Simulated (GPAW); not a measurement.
# Ballistic transport through ethene-1,2-dithiol between two Ir chains, cheap and dear, part 2 of 2

Wanted: the zero-bias transmission of ethene-1,2-dithiol between two Ir chains on a ladder of levels, with run times.

GPAW 26.7.0; GPAW LCAO, PAW setups; Landauer transmission from Green's functions with principal layers (ASE), zero bias.

So far, transmission at the Fermi level (one spin): step 2 (double-zeta polarised basis, PBE, GPAW) 1.09; step 3 (basis szp(dzp), PBE, GPAW) 1.14; step 4 (basis sz(dzp), PBE, GPAW) 1.19; step 5 (RPBE) 1.09.

## 8. Broadening 0.05, functional LDA

The broadening keeps the Green's functions finite; too large a value absorbs electrons where channels are open and leaks them where none are. The functional moves levels against the Fermi level.

This step: GPAW LCAO, PAW setups; Landauer transmission from Green's functions with principal layers (ASE), zero bias (GPAW 26.7.0).

Contents of run.py:

```python
import json
import numpy as np
from ase import Atoms
from ase.transport.calculators import TransportCalculator
from gpaw import GPAW, FermiDirac
from gpaw.lcao.tools import get_lcao_hamiltonian
from scipy.linalg import eigh

# The junction with lead layers at both ends, along the third cell vector
device = Atoms(
    ['Ir', 'Ir', 'Ir', 'Ir', 'Ir', 'Ir', 'Ir', 'S', 'H', 'C', 'C', 'H', 'S', 'Ir', 'Ir', 'Ir', 'Ir', 'Ir', 'Ir', 'Ir'],
    positions=[
        [4.74501, 4.50000, 1.15000],
        [4.74501, 4.50000, 3.45000],
        [4.74501, 4.50000, 5.75000],
        [4.74501, 4.50000, 8.05000],
        [4.74501, 4.50000, 10.35000],
        [4.74501, 4.50000, 12.65000],
        [4.74501, 4.50000, 14.95000],
        [3.82528, 4.50000, 17.16678],
        [6.24002, 4.50000, 18.74725],
        [4.12724, 4.50000, 18.87114],
        [5.36278, 4.50000, 19.38715],
        [3.25000, 4.50000, 19.51104],
        [5.66474, 4.50000, 21.09152],
        [4.74501, 4.50000, 23.30829],
        [4.74501, 4.50000, 25.60829],
        [4.74501, 4.50000, 27.90829],
        [4.74501, 4.50000, 30.20829],
        [4.74501, 4.50000, 32.50829],
        [4.74501, 4.50000, 34.80829],
        [4.74501, 4.50000, 37.10829]],
    cell=[[9.49002, 0.0, 0.0], [0.0, 9.0, 0.0], [0.0, 0.0, 38.25829]],
    pbc=True)

# One principal layer of the lead: the first 5 atoms of the device
lead = Atoms(
    ['Ir', 'Ir', 'Ir', 'Ir', 'Ir'],
    positions=[
        [4.74501, 4.50000, 1.15000],
        [4.74501, 4.50000, 3.45000],
        [4.74501, 4.50000, 5.75000],
        [4.74501, 4.50000, 8.05000],
        [4.74501, 4.50000, 10.35000]],
    cell=[[9.49002, 0.0, 0.0], [0.0, 9.0, 0.0], [0.0, 0.0, 11.5]],
    pbc=True)

settings = dict(mode='lcao', basis='dzp', xc='LDA', h=0.2,
                occupations=FermiDirac(0.1), maxiter=250,
                mixer=dict(beta=0.1, nmaxold=8, weight=100.0),
                convergence=dict(density=0.0001))
energies = np.arange(-2, 2 + 1e-9, 0.05)
eta = 0.05
n1, n2 = 1, 1
# k and -k transmit alike, so half of the mesh across the current serves
mesh = [(i, j) for i in range(n1) for j in range(n2) if (i, j) <= (-i % n1, -j % n2)]
weights = np.array([1 if (i, j) == (-i % n1, -j % n2) else 2 for i, j in mesh]) / (n1 * n2)

# [... helper functions left out ...]
fermi_lead = ground_state(lead, (1, 1, 10), 'lead.txt')
fermi_device = ground_state(device, (1, 1, 2), 'device.txt')
# [... loop over the mesh left out, but for ...]
        # Shift the lead onto the potential of the device's first layer
        shift = ((H[:, 0, 0] - H0[:, 0, 0]) / S0[0, 0]).real.mean()
# [...]
kT = 8.617333e-5 * 200
bias = [0.1, 0.2, 0.5, 1.0, 1.5, 2.0]
# [... integrals and printing left out ...]
```

Started as:

```console
$ OMP_NUM_THREADS=1 OPENBLAS_NUM_THREADS=1 python run.py
```

Output:

```text
basis functions: device 440, principal layer 135
Fermi level: lead -4.2544 eV, device -4.1893 eV; lead shifted by -0.0214 eV
largest coupling past the next layer 1.53e-06 eV, largest misfit of the first layer 0.173 eV
  E-E_F (eV)   T (one spin)  [channel counts left out]
    -2.000    4.3177e-01
    -1.950    4.2790e-01
    -1.900    4.2336e-01
    -1.850    4.1840e-01
    -1.800    4.1347e-01
    -1.750    4.0883e-01
    -1.700    4.0465e-01
    -1.650    4.0108e-01
    -1.600    3.9840e-01
    -1.550    3.9694e-01
    -1.500    3.9704e-01
    -1.450    3.9888e-01
    -1.400    4.0175e-01
    -1.350    4.0146e-01
    -1.300    3.9415e-01
    -1.250    3.9261e-01
[...]
1.650    4.6993e-02
     1.700    3.8107e-02
     1.750    2.8480e-02
     1.800    1.8234e-02
     1.850    8.2647e-03
     1.900    1.5993e-03
     1.950   -4.3409e-05
     2.000   -3.1350e-04
conductance at 200 K: 0.31807 G0 a cell; thermopower -4.192 uV/K
current from the zero-bias T(E) at 0.1 V: 2.4914 uA
current from the zero-bias T(E) at 0.2 V: 5.1416 uA
current from the zero-bias T(E) at 0.5 V: 14.264 uA
current from the zero-bias T(E) at 1.0 V: 29.72 uA
current from the zero-bias T(E) at 1.5 V: 43.467 uA
current from the zero-bias T(E) at 2.0 V: 55.545 uA
```

It took 2.1 min on 1 thread of Arm Neoverse V2, shared host; peak memory 1.5 GiB.

The run finished with changed settings (eta = 0.05 and xc = "LDA"); it serves as a test.

The two runs compared:

```
                                           quantity   this run  sound run  difference
                                   conductance (G₀)    0.31807     1.1049      -0.787
largest coupling past the next principal layer (eV)   1.526e-6   1.484e-6      4.3e-8
   largest misfit of the first principal layer (eV)    0.17255    0.16854     0.00401
                    shift that aligns the lead (eV)  -0.021401  -0.016532    -0.00487
         transmission at the Fermi level (one spin)    0.31260     1.0947      -0.782
```

The two runs differ clearly in the transmission at the Fermi level (one spin): 0.313 against 1.09.

## 9. Another change of settings

A last run, with other settings again.

run.py, as its differences from that of step 8:

```diff
@@ -44,7 +44,7 @@
         [4.74501, 4.50000, 10.35000]],
-    cell=[[9.49002, 0.0, 0.0], [0.0, 9.0, 0.0], [0.0, 0.0, 11.5]],
+    cell=[[9.49002, 0.0, 0.0], [0.0, 9.0, 0.0], [0.0, 0.0, 10.35]],
     pbc=True)
 
-settings = dict(mode='lcao', basis='dzp', xc='LDA', h=0.2,
-                occupations=FermiDirac(0.1), maxiter=250,
+settings = dict(mode='lcao', basis='dzp', xc='PBE', h=0.2,
+                occupations=FermiDirac(0.1), maxiter=50,
                 mixer=dict(beta=0.1, nmaxold=8, weight=100.0),
@@ -52,3 +52,3 @@
 energies = np.arange(-2, 2 + 1e-9, 0.05)
-eta = 0.05
+eta = 0.0001
 n1, n2 = 1, 1
```

Output:

```text
basis functions: device 440, principal layer 135
Fermi level: lead -3.0881 eV, device -3.9183 eV; lead shifted by -0.6167 eV
largest coupling past the next layer 4.70e-06 eV, largest misfit of the first layer 118.773 eV
  E-E_F (eV)   T (one spin)  [channel counts left out]
    -2.000    4.7310e-03
    -1.950    5.5637e-03
    -1.900    4.7192e-02
    -1.850    1.9834e-01
    -1.800    2.8287e-01
    -1.750    2.4462e-02
    -1.700    6.0586e-04
    -1.650    2.6908e-02
    -1.600    1.4238e-01
    -1.550    7.9989e-01
    -1.500    3.9398e-01
    -1.450    7.1737e-02
    -1.400    3.3976e-02
    -1.350    4.5441e-02
    -1.300    9.5458e-02
    -1.250    9.2493e-02
[...]
1.650    1.1968e-04
     1.700    3.7537e-03
     1.750    5.4239e-03
     1.800    4.2360e-03
     1.850    3.1046e-03
     1.900    2.2176e-03
     1.950    1.5530e-03
     2.000    1.0556e-03
conductance at 200 K: 0.0015763 G0 a cell; thermopower 87.44 uV/K
current from the zero-bias T(E) at 0.1 V: 0.016446 uA
current from the zero-bias T(E) at 0.2 V: 0.048469 uA
current from the zero-bias T(E) at 0.5 V: 0.074832 uA
current from the zero-bias T(E) at 1.0 V: 6.8595 uA
current from the zero-bias T(E) at 1.5 V: 23.255 uA
current from the zero-bias T(E) at 2.0 V: 40.311 uA
```

The job ended after 2.7 min (1 thread; peak memory 1.5 GiB).

The run finished. A setting was moved off its sound value on purpose, so it serves as a test and not as the result.

The fault put into the input: a lead period that doesn't match its atoms (period = 10.35).

The two runs compared:

```
                                           quantity   this run  sound run  difference
                                   conductance (G₀)  0.0015763     1.1049       -1.10
largest coupling past the next principal layer (eV)   4.704e-6   1.484e-6      3.2e-6
   largest misfit of the first principal layer (eV)     118.77    0.16854         119
                    shift that aligns the lead (eV)   -0.61667  -0.016532      -0.600
         transmission at the Fermi level (one spin)   6.640e-4     1.0947       -1.09
```

One result that differs is the transmission at the Fermi level (one spin), 6.6e-4 against 1.09.

## 10. Results

```json
{"conductance": "1.10 G₀", "transmission at the Fermi level, mean of the spins": "1.09"}
```

**Reading.** In the dzp basis the junction conducts 1.10 G₀ at 200 K, with T = 1.09 a spin at the Fermi level; the sz basis reaches that conductance within 10 %. At the Fermi level the three most open eigenchannels pass 0.94, 0.14 and 0.016. Measured against the first run (dzp), the nearest curve is that of dzp-RPBE (r.m.s. 0.0043) and the farthest that of sz (0.12). Over the compared runs wall time goes from 81 s (sz) to 161 s (dzp), on a shared host. The geometry was built from estimated bond lengths and not relaxed, so the numbers describe this model structure. The run had no spin polarisation, so a magnetic state, which chains and small molecules with open shells often have, wasn't tested. Spin-orbit coupling is left out, which matters for the heavy atoms here. Semilocal functionals put molecular levels too near the Fermi level, so such conductances usually come out too high, and chain electrodes have a sharper density of states than real ones. An evenly spaced straight chain is an idealisation: free chains tend to dimerise, zigzag or, where a band edge lies near the Fermi level, turn magnetic. The currents use the zero-bias T(E) throughout, which holds only while the bias is small against the distance to the nearest feature. The thermopower isn't quoted: it samples T(E) farther from the Fermi level than the conductance does, and the energy grid wasn't tested for it.

[Logs are printed without paths, hosts, clocks, repeated set-up lines and the standing remarks that a program may print on its own settings, such as how far it seeks lower states.]

[Hosts, paths, dates, database ids (printed as entryN), source tags and the programs' standing remarks are cut or masked in the printed files.]
